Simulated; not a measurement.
# I on Pt(100): change of the work function, part 2 of 5

Wanted: Δφ(θ) for I/Pt(100), starting from the top site.

Plane-wave DFT, PBE, built-in PAW (the session's first sound run).

So far, work function, upper face (eV): step 2 (the clean slab) 5.65.

## Step 3: Adsorbate added, k-mesh 6×6×1, coverage 0.25 ML

System of this step: Pt16I (I/Pt(100)). The cell holds 17 atoms: 16 Pt and 1 I. Cell: a = 5.544 Å, b = 5.544 Å, c = 26.814 Å, α = 90.0°, β = 90.0°, γ = 90.0°. Vacuum lies along c.

The clean slab as it ended is repeated in the plane and the adsorbate is set on one face; the cell's size fixes the coverage, and the k-mesh shrinks with it to keep the sampling density about even. Adsorbate and upper layers relax, since the dipole depends on the height.

input.yaml

```yaml
crystal:
  lattice:
    - [5.5437171646, 0.0, 0.0]
    - [0.0, 5.5437171646, 0.0]
    - [0.0, 0.0, 26.8139258608]
  atoms:
    - { symbol: Pt, position: [0.25, 0.25, 0.3356464863] }
    - { symbol: Pt, position: [0.0, 0.0, 0.4087428322] }
    - { symbol: Pt, position: [0.25, 0.25, 0.4832888893] }
    - { symbol: Pt, position: [0.0, 0.0, 0.5566669326] }
    - { symbol: Pt, position: [0.25, 0.75, 0.3356464863] }
    - { symbol: Pt, position: [0.0, 0.5, 0.4087428322] }
    - { symbol: Pt, position: [0.25, 0.75, 0.4832888893] }
    - { symbol: Pt, position: [0.0, 0.5, 0.5566669326] }
    - { symbol: Pt, position: [0.75, 0.25, 0.3356464863] }
    - { symbol: Pt, position: [0.5, 0.0, 0.4087428322] }
    - { symbol: Pt, position: [0.75, 0.25, 0.4832888893] }
    - { symbol: Pt, position: [0.5, 0.0, 0.5566669326] }
    - { symbol: Pt, position: [0.75, 0.75, 0.3356464863] }
    - { symbol: Pt, position: [0.5, 0.5, 0.4087428322] }
    - { symbol: Pt, position: [0.75, 0.75, 0.4832888893] }
    - { symbol: Pt, position: [0.5, 0.5, 0.5566669326] }
    - { symbol: I, position: [0.0, 0.0, 0.6643535137] }
kpoints:
  mp_grid: { grid: [6, 6, 1] }
hamiltonian:
  xc: pbe
scf:
  occupations: { method: fermi_dirac, width: 0.1 }
  convergence: { dr2_threshold: 1.0e-08 }
efield:
  axis: 3
  dipole_correction: true
  ramp_position: 0.97
  ramp_width: 0.06
relax:
  f_tol: 0.02
  max_steps: 60
  constraints: [{ sites: [0, 1, 4, 5, 8, 9, 12, 13] }]
output:
  bader: true
  dos: { projected: true, e_range: [-8, 4] }
  write_potential: true
  write_density: true
  volumetric_format: npy
  elf: true
```

On the command line:

```console
> dft run input.yaml --threads 4 --pin off --max-ram 12288MiB --backend cpu --events-out ev --progress --plain --runs-dir out
```

Numbers of over 12 decimals in the logs are rounded to 6 here.

Log:

```text
[...]
Crystal: 17 atoms, lattice volume = 824.067 Å³
Basis set: ecut = 420 eV, 16141 PW (Γ), exchange–correlation on 80×80×360 points (8 copies of the dense FFT grid, shifted against one another)
Bands: 183, of which v1, the nominal top of the filled ones, is band 153 counted from 1 (152 counted from 0)
Symmetry: 8 space group operations
[...]
k-points: 10 of 36
[...]
SCF iter   1: F=—  HF=-207875.454990 eV  |F-HF|=—  |Δ(HF+E_count)|=         —  Δρ=8.62e-3  dr2=5.31e0  ethr=1.77e-3  p=-0.065 e·Å  D=-1.42e-2 V/Å  ΔV_dip=0.38 eV  dr2_dipole=5.06e-1  V_vac-E_F(+/−)=5.51/5.13 eV  ⟨swp⟩=7.7  Hψ=7664  notcnv=0  defer=63
[...]
SCF iter  13: F=-207875.301050 eV  HF=-207875.301050 eV  |F-HF|=9.58e-9  |Δ(HF+E_count)|=   4.17e-8  Δρ=5.48e-7  dr2=6.16e-9  ethr=3.28e-12  p=-0.039 e·Å  D=-8.57e-3 V/Å  ΔV_dip=0.23 eV  dr2_dipole=8.17e-10  V_vac-E_F(+/−)=5.89/5.66 eV  ⟨swp⟩=17.8  Hψ=14715  notcnv=0
SCF 1 converged in 13 iterations: F = -207875.301050 eV  dr2 = 6.16e-9
[...]
relax step   1: F+E_penalty+E_count = -207875.30105005 eV  Δ(F+E_penalty+E_count) = +0.000e0 eV  max|allowed force component| = 1.818e0 eV/Å  Δτ_max = 0.0000 Å  (13 SCF iters, accepted)
[...]
SCF iter  12: F=-207875.607399 eV  HF=-207875.607399 eV  |F-HF|=8.88e-9  |Δ(HF+E_count)|=   2.63e-8  Δρ=4.46e-7  dr2=3.75e-9  ethr=3.28e-12  p=0.013 e·Å  D=2.83e-3 V/Å  ΔV_dip=-0.08 eV  dr2_dipole=2.21e-10  V_vac-E_F(+/−)=5.59/5.66 eV  ⟨swp⟩=9.1  Hψ=11522  notcnv=0
SCF 2 converged in 12 iterations: F = -207875.607399 eV  dr2 = 3.75e-9
relax step   2: F+E_penalty+E_count = -207875.60739894 eV  Δ(F+E_penalty+E_count) = -3.063e-1 eV  max|allowed force component| = 8.513e-1 eV/Å  Δτ_max = 0.1544 Å  (12 SCF iters, accepted)
SCF iter   1: F=—  HF=-207875.597655 eV  |F-HF|=—  |Δ(HF+E_count)|=         —  Δρ=5.17e-3  dr2=1.70e0  ethr=3.05e-3  p=0.013 e·Å  D=2.83e-3 V/Å  ΔV_dip=-0.08 eV  dr2_dipole=7.21e-1  V_vac-E_F(+/−)=5.56/5.64 eV  ⟨swp⟩=3.9  Hψ=3789  notcnv=0  defer=131
[...]
SCF iter  13: F=-207875.545110 eV  HF=-207875.545110 eV  |F-HF|=6.90e-9  |Δ(HF+E_count)|=   1.43e-8  Δρ=2.38e-7  dr2=1.05e-9  ethr=3.28e-12  p=0.057 e·Å  D=1.26e-2 V/Å  ΔV_dip=-0.34 eV  dr2_dipole=2.88e-12  V_vac-E_F(+/−)=5.33/5.66 eV  ⟨swp⟩=15.8  Hψ=12537  notcnv=0
SCF 3 converged in 13 iterations: F = -207875.545110 eV  dr2 = 1.05e-9
relax step   3: F+E_penalty+E_count = -207875.54511050 eV  Δ(F+E_penalty+E_count) = +6.229e-2 eV  max|allowed force component| = 1.862e0 eV/Å  Δτ_max = 0.1940 Å  (13 SCF iters, rejected (line search))
[...]
relax step   4: F+E_penalty+E_count = -207875.65828720 eV  Δ(F+E_penalty+E_count) = -5.089e-2 eV  max|allowed force component| = 2.284e-1 eV/Å  Δτ_max = 0.0419 Å  (11 SCF iters, accepted)
[...]
relax step   5: F+E_penalty+E_count = -207875.66069358 eV  Δ(F+E_penalty+E_count) = -2.406e-3 eV  max|allowed force component| = 7.952e-2 eV/Å  Δτ_max = 0.0212 Å  (10 SCF iters, accepted)
SCF iter   1: F=—  HF=-207875.661983 eV  |F-HF|=—  |Δ(HF+E_count)|=         —  Δρ=2.43e-4  dr2=1.00e-3  ethr=4.82e-6  p=0.030 e·Å  D=6.63e-3 V/Å  ΔV_dip=-0.18 eV  dr2_dipole=1.47e-4  V_vac-E_F(+/−)=5.48/5.66 eV  ⟨swp⟩=2.0  Hψ=3107  notcnv=0  defer=72
[...]
SCF iter   8: F=-207875.661135 eV  HF=-207875.661135 eV  |F-HF|=1.64e-8  |Δ(HF+E_count)|=   5.12e-8  Δρ=5.47e-7  dr2=7.58e-9  ethr=3.28e-12  p=0.029 e·Å  D=6.27e-3 V/Å  ΔV_dip=-0.17 eV  dr2_dipole=1.24e-10  V_vac-E_F(+/−)=5.49/5.66 eV  ⟨swp⟩=12.1  Hψ=12748  notcnv=0
SCF 6 converged in 8 iterations: F = -207875.661135 eV  dr2 = 7.58e-9
relax step   6: F+E_penalty+E_count = -207875.66113479 eV  Δ(F+E_penalty+E_count) = -4.412e-4 eV  max|allowed force component| = 8.422e-4 eV/Å  Δτ_max = 0.0045 Å  (8 SCF iters, accepted)
NSCF: frozen V_eff on 10 k-points
[...]
SCF converged after 8 iterations
Free energy (F): -207875.661135 eV
[...]
Internal energy: -207874.738393 eV  (E = F + TS)
E sigma→0 (E₀):  -207875.199764 eV
Entropy (-TS):   -0.922742 eV (-54.279 meV/atom)
Fermi energy:    3.395398 eV
Dipole field:    D = 0.006264 V/Å  (p = 0.028528 e·Å, saw-weighted, corrected)
Work function:   Φ+ = 5.4944 eV   Φ− = 5.6624 eV
[...]
--- Forces (eV/Å), atoms counted from 1 ---
  atom   1  Pt    -0.01783820    -0.01783820    -0.09418397
  atom   2  Pt     0.00000000     0.00000000     0.04362328
  atom   3  Pt    -0.00036054    -0.00036054    -0.00041031
  atom   4  Pt    -0.00000000     0.00000000    -0.00021910
  atom   5  Pt    -0.01783820     0.01783820    -0.09418397
  atom   6  Pt     0.00000000     0.00000000     0.17865072
  atom   7  Pt    -0.00036054     0.00036054    -0.00041031
  atom   8  Pt    -0.00000000    -0.00000000    -0.00084219
  atom   9  Pt     0.01783820    -0.01783820    -0.09418397
  atom  10  Pt     0.00000000     0.00000000     0.17865072
  atom  11  Pt     0.00036054    -0.00036054    -0.00041031
  atom  12  Pt     0.00000000     0.00000000    -0.00084219
  atom  13  Pt     0.01783820     0.01783820    -0.09418397
  atom  14  Pt    -0.00000000    -0.00000000    -0.02114072
  atom  15  Pt     0.00036054     0.00036054    -0.00041031
  atom  16  Pt     0.00000000     0.00000000     0.00039831
  atom  17  I      0.00000000    -0.00000000     0.00010854
  max |Σ_I F_I| component: 1.02e-5 eV/Å
--- Band table (eV; the first three rows and the last of 10) ---
  k-point 0: bands = [... 149 lower, 3.5308, 3.6333, 3.6333, 3.9288, 3.9477, 4.1327, 4.3555, 4.5011, ... 26 higher]
  k-point 1: bands = [... 149 lower, 3.3902, 3.4323, 3.5464, 3.5802, 3.5917, 3.6975, 3.9007, 4.0693, ... 26 higher]
  k-point 2: bands = [... 149 lower, 3.3113, 3.3482, 3.3527, 3.4293, 3.4674, 3.5850, 3.6501, 3.6920, ... 26 higher]
  k-point 9: bands = [... 149 lower, 2.6338, 2.8250, 2.8250, 3.0359, 3.4335, 3.4335, 3.5085, 3.5130, ... 26 higher]
--- Relaxed structure (6 steps of the walk, 5 accepted, 0 SCFs on fresh bases) ---
  F+E_penalty+E_count = -207875.66113479 eV   max|allowed force component| = 8.422e-4 eV/Å
  atoms:
    - { symbol: Pt, position: [0.250000, 0.250000, 0.3356464863] }
    - { symbol: Pt, position: [0.0, 0.0, 0.4087428322] }
    - { symbol: Pt, position: [0.248874, 0.248874, 0.483558] }
    - { symbol: Pt, position: [4.400201331745038e-18, 0.0, 0.561349] }
    - { symbol: Pt, position: [0.250000, 0.750000, 0.3356464863] }
    - { symbol: Pt, position: [0.0, 0.500000, 0.4087428322] }
    - { symbol: Pt, position: [0.248874, 0.751126, 0.483558] }
    - { symbol: Pt, position: [0, 0.500000, 0.556676] }
    - { symbol: Pt, position: [0.750000, 0.250000, 0.3356464863] }
    - { symbol: Pt, position: [0.500000, 0.0, 0.4087428322] }
    - { symbol: Pt, position: [0.751126, 0.248874, 0.483558] }
    - { symbol: Pt, position: [0.500000, 0, 0.556676] }
    - { symbol: Pt, position: [0.750000, 0.750000, 0.3356464863] }
    - { symbol: Pt, position: [0.500000, 0.500000, 0.4087428322] }
    - { symbol: Pt, position: [0.751126, 0.751126, 0.483558] }
    - { symbol: Pt, position: [0.500000, 0.500000, 0.556962] }
    - { symbol: I, position: [-7.454277964070703e-18, 0.0, 0.656421] }
--- Bader charges: 17 sites ---
  site symbol  charge [e]  shift [e]
     0     Pt     -0.0511     0.0000
     1     Pt      0.0539     0.0000
     2     Pt      0.0372     0.0000
     3     Pt     -0.0632     0.0010
     4     Pt     -0.0511     0.0000
     5     Pt      0.0520     0.0000
     6     Pt      0.0371     0.0000
     7     Pt     -0.0094     0.0000
     8     Pt     -0.0511     0.0000
     9     Pt      0.0520     0.0000
    10     Pt      0.0372     0.0000
    11     Pt     -0.0094     0.0000
    12     Pt     -0.0511     0.0000
    13     Pt      0.0518     0.0000
    14     Pt      0.0372     0.0000
    15     Pt     -0.0421     0.0000
    16      I     -0.0298     0.0010
  estimated error of the sums over rays = 6.6e-4 e
```

Run time: 6.7 min. Hardware: 4 threads of Arm Neoverse V1, shared host; peak memory 3.7 GiB.

Step by step:

```tsv
step	energy less that of the first step (eV)	largest force component (eV/Å)
1	0.0000	1.8185
2	-0.3063	0.8513
3	-0.2441	1.8622
4	-0.3572	0.2284
5	-0.3596	0.0795
6	-0.3601	0.0008
```

Relaxation step 3 was tried and not accepted.

Forces are held to the 8 operations that the run works with; a distortion that breaks them can't arise in this run.

The atoms that moved most (Å):

```tsv
atom	dx	dy	dz	length
I17	0.000	0.000	-0.213	0.213
Pt4	0.000	0.000	0.126	0.126
Pt3	-0.006	-0.006	0.007	0.011
Pt7	-0.006	0.006	0.007	0.011
Pt11	0.006	-0.006	0.007	0.011
Pt15	0.006	0.006	0.007	0.011
Pt16	0.000	0.000	0.008	0.008
```

Final coordinates:

```xyz
17
Lattice="5.5437 0.0000 0.0000 0.0000 5.5437 0.0000 0.0000 0.0000 26.8139" Properties=species:S:1:pos:R:3
Pt    1.3859    1.3859    9.0000
Pt    0.0000    0.0000   10.9600
Pt    1.3797    1.3797   12.9661
Pt    0.0000    0.0000   15.0520
Pt    1.3859    4.1578    9.0000
Pt    0.0000    2.7719   10.9600
Pt    1.3797    4.1640   12.9661
Pt    0.0000    2.7719   14.9267
Pt    4.1578    1.3859    9.0000
Pt    2.7719    0.0000   10.9600
Pt    4.1640    1.3797   12.9661
Pt    2.7719    0.0000   14.9267
Pt    4.1578    4.1578    9.0000
Pt    2.7719    2.7719   10.9600
Pt    4.1640    4.1640   12.9661
Pt    2.7719    2.7719   14.9343
I     0.0000    0.0000   17.6012
```

Numbers from this step:

```
energy at zero smearing        : -207875.1998 eV
work function, upper face      : 5.494 eV
work function, lower face      : 5.662 eV
dipole along the normal        : 0.02853 e·Å
step between the vacuum levels : -0.1680 eV
```

Running mean over 1.96 Å of the planar mean; the ramp of the sawtooth is left out. The electron's electrostatic potential energy less the Fermi level by z:

```tsv
z (Å)	electron's electrostatic potential energy less the Fermi level (eV)
3.5	5.66
4.0	5.66
4.5	5.66
5.0	5.66
5.5	5.65
6.0	5.62
6.5	5.49
7.0	4.97
7.5	2.59
8.0	-3.02
8.5	-8.78
9.0	-11.3
9.5	-11.8
10.0	-12.0
10.5	-12.1
11.0	-12.1
11.5	-11.8
12.0	-11.7
12.5	-11.9
13.0	-12.1
13.5	-11.8
14.0	-11.6
14.5	-11.5
15.0	-11.2
15.5	-8.55
16.0	-3.13
16.5	1.55
17.0	3.03
17.5	2.97
18.0	3.32
18.5	3.99
19.0	4.65
19.5	5.24
20.0	5.44
20.5	5.48
21.0	5.49
21.5	5.49
22.0	5.49
22.5	5.49
23.0	5.49
23.5	5.49
```

The density of states has structure finer than the step of the table below, so its rows give means over 0.5 eV, whole bins alone (the curve runs from -8 to 1.98 eV). Peaks (eV: height): -4.63: 47.3, -4.09: 43.4, -3.40: 44.1, -3.25: 45.7, -3.16: 42.5, -2.20: 54.9, -2.14: 50.5.

Density of states against energy, zero at the Fermi level; means over each step:

```tsv
energy (eV)	density of states (states/eV a cell)
-7.5	2.64
-7.0	4.15
-6.5	9.70
-6.0	17.8
-5.5	22.5
-5.0	17.1
-4.5	19.0
-4.0	26.1
-3.5	26.7
-3.0	29.3
-2.5	20.2
-2.0	30.9
-1.5	24.2
-1.0	29.4
-0.5	31.0
0.0	27.6
0.5	10.2
1.0	5.58
1.5	4.56
```

Projected DOS per atom over height of the atomic layer and energy from the Fermi level. Layers: Pt4 Pt4 Pt4 Pt4 I from below.

Ten even steps from '_' (0.00 states/eV) to '@' (2.44 states/eV), each cell a mean:
```
....__..__
__________
..........
::::::::..
**####**--
@@****%%%%
@@++==%%**
##++==##--
##++++++==
@@====%%--
**--==##==
##@@@@##--
==++**++--
==******--
========__
--++++--__
--####==__
::##**::__
..==--..__
__::::____
__....____
__________
```
Columns: height of the atomic layer (Å) from 9 to 17.6 (not evenly spaced); rows upwards: energy from the Fermi level (eV) from -7.96 to 1.95.

ELF in the ca plane at fractional y = 0.000, with atoms of Pt and I within 0.2 Å of it. It is the smooth field of the valence electrons, not physical close to the nuclei.

Ten even steps from '0' (0.00) to '9' (0.80), each cell a mean:
```
11222478874221223688745652357862000000000000
22222346643222223466534666678852000000000000
33332233333333322333333688999852000000000000
34332233333333332233322369999741000000000000
33332233333333333333321126776420000000000000
22222356643222233566432001232100000000000000
11122478874211235788742100000000000000000000
11122588875211235888753100000000000000000000
22222367763222234677632100110000000000000000
23322235533222233344321013554310000000000000
33332233333333332233321258998631000000000000
33332233333333332233322589999741000000000000
23322335533222223345434677889852000000000000
22222367763222223677645664468862000000000000
11122588875211123688745643447862000000000000
```
Columns run along c (16.0 Å, from fractional 0.31 to 0.91 of the cell), rows up along a (5.5 Å). Atoms in or near the plane, at fractional coordinates: Pt at (0.41, 0.00), Pt at (0.56, 0.00), Pt at (0.41, 0.50), Pt at (0.56, 0.50), I at (0.66, 0.00).

Electrostatic potential energy in the ca plane at fractional y = 0.000, with atoms of Pt and I within 0.2 Å of it. With pseudopotentials it is smooth inside the atoms' cores, unlike the true potential.

Ten even steps from '0' (-69 eV) to '9' (9 eV), each cell a mean:
```
99999720027999997300168779977899999999999999
99999853358999998632589877778999999999999999
99999987789999999877899987789999999999999999
99999999999999999999999999999999999999999999
99999987789999999877899999999999999999999999
99999852358999998523689999999999999999999999
99999710027999996100379999999999999999999999
99999610016999995100279999999999999999999999
99999730137999997301489999999999999999999999
99999875578999998756799999999999999999999999
99999998899999999988999999999999999999999999
99999998899999999988999998899999999999999999
99999875578999999755789877778999999999999999
99999730037999998410378768877999999999999999
99999610016999997200058779987899999999999999
```
Columns run along c (16.0 Å, from fractional 0.31 to 0.91 of the cell; values clipped at the 3rd and 97th percentile), rows up along a (5.5 Å). Atoms in or near the plane, at fractional coordinates: Pt at (0.41, 0.00), Pt at (0.56, 0.00), Pt at (0.41, 0.50), Pt at (0.56, 0.50), I at (0.66, 0.00).

Valence density in the ca plane at fractional y = 0.000, with atoms of Pt and I within 0.2 Å of it. It is the smooth field of the valence electrons, not physical close to the nuclei.

Values in e/Å³, 8 rows by 16 columns, each cell a mean:
```
 0  0  5  3  0  0  4  4  1  7  1  0  0  0  0  0
 0  0  1  0  0  0  1  0  0  0  0  0  0  0  0  0
 0  0  1  1  0  0  1  1  0  0  0  0  0  0  0  0
 0  0  6  4  0  0  7  4  0  0  0  0  0  0  0  0
 0  0  5  3  0  0  5  3  0  0  0  0  0  0  0  0
 0  0  1  0  0  0  1  0  0  0  0  0  0  0  0  0
 0  0  1  1  0  0  1  1  0  1  0  0  0  0  0  0
 0  0  6  4  0  0  6  5  1 10  1  0  0  0  0  0
```
Columns run along c (16.0 Å, from fractional 0.31 to 0.91 of the cell), rows up along a (5.5 Å). Atoms in or near the plane, at fractional coordinates: Pt at (0.41, 0.00), Pt at (0.56, 0.00), Pt at (0.41, 0.50), Pt at (0.56, 0.50), I at (0.66, 0.00).

The relaxation took 6 steps and lowered the energy by 0.36 eV; the largest force on the free atoms ends at 8.4e-4 eV/Å.

By hand: a sheet of dipoles makes a step −p/(ε₀A) in the electron's potential. With e/ε₀ = 180.95 V·Å, p = 0.02853 e·Å and A = 30.73 Å², that is −180.95 × (0.02853) / 30.73 = -0.168 eV, and the two vacuum levels of the run differ by -0.168 eV.

The covered face has 5.49 eV, -0.15 eV against the clean one; the bare back face has moved by +0.02 eV, a measure of how thin the slab is.

(Part 2 of 5 ends here.)

[Logs are printed without paths, hosts, clocks, repeated set-up lines and the standing remarks that a program may print on its own settings, such as how far it seeks lower states.]

[Hosts, paths, dates, database ids (printed as entryN), source tags and the programs' standing remarks are cut or masked in the printed files.]

[Maps of the electrostatic potential energy from the program leave out the sawtooth potential of an applied field or a dipole correction, so their vacuum need not be flat; planar profiles and work functions include it.]

[The density of states shown here was stored with 400 of the rows of the run's finer table, so its peaks can read low, often by over a quarter, or be missed, and its means over a window can be off by a tenth or more.]
